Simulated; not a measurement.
Entries from a set of simulations; values are calculated unless marked as measured.

**TaAg2 (built on the sites of a database entry of NbAu2): phonons and vibrational spectra**

The structure is hexagonal, space group P6/mmm (No. 191). Conventional cell: a = 4.624 Å, b = 4.624 Å, c = 2.691 Å, α = 90.00°, β = 90.00°, γ = 120.00°. Ta has 2 Ta at 2.69 Å and 12 Ag at 2.99 Å nearest. Nearest to Ag lie 5 Ag at 2.67 to 2.69 Å and 6 Ta at 2.99 Å. Farther neighbours are not listed.

| Property | Result |
| --- | --- |
| method | DFT PBEsol, scalar-relativistic, plane waves, PAW |
| program | unnamed code |
| settings of one run | cutoff 420 eV, 12×12×16 k-mesh, 3×3×4 q-mesh, Methfessel-Paxton occupations, smearing width 0.2 eV |
| cost | 5 runs, 6.4 min in all on 8 threads of Intel Xeon Platinum 8488C (Sapphire Rapids), shared host (the runs of this entry) |
| notes | The structure was built from a prototype and need not be the compound’s stable phase. With no gap, or one that is small against the smearing, the frequencies hang on the k mesh and the smearing, most of all near Kohn anomalies. The phonon runs are without spin polarisation, although the cell has an odd electron count. Spin-orbit coupling is left out, which can matter for the heavy elements here. The starting cell was built on a prototype and not taken from a measurement, so the phase need not exist. These are harmonic frequencies at zero temperature: anharmonic shifts, linewidths and thermal expansion are left out. |
| space group after relaxation (within 0.01 Å) | P6/mmm |
| volume per atom | 16.6 Å³ |
| electronic character | no gap on this mesh |
| highest optical mode at the zone centre (no LO-TO term) | 205 cm⁻¹ |
| lowest optical zone-centre mode | 53.8 cm⁻¹ |
| lowest mode on the q mesh (acoustic modes at Γ apart) | 42.2 cm⁻¹ |
| highest frequency on the path or at a solved wavevector | 223 cm⁻¹ |
| zero-point energy per atom | 25.7 meV |
| heat capacity at 300 K | 24.0 J/(mol atoms K) |
| vibrational entropy at 300 K | 37.5 J/(mol atoms K) |
| Debye temperature (second moment) | 272 K |
| imaginary modes on the 3×3×4 q mesh | none |

The structure is a minimum as far as tested: no mode is imaginary at the 9 irreducible wavevectors of the 3×3×4 mesh, and the softest away from the acoustic zeros lies at 42 cm⁻¹. The optical modes at Γ span 54 to 205 cm⁻¹.

[Hosts, paths, dates, database ids (printed as entryN), source tags and the programs' standing remarks are cut or masked in the printed files.]
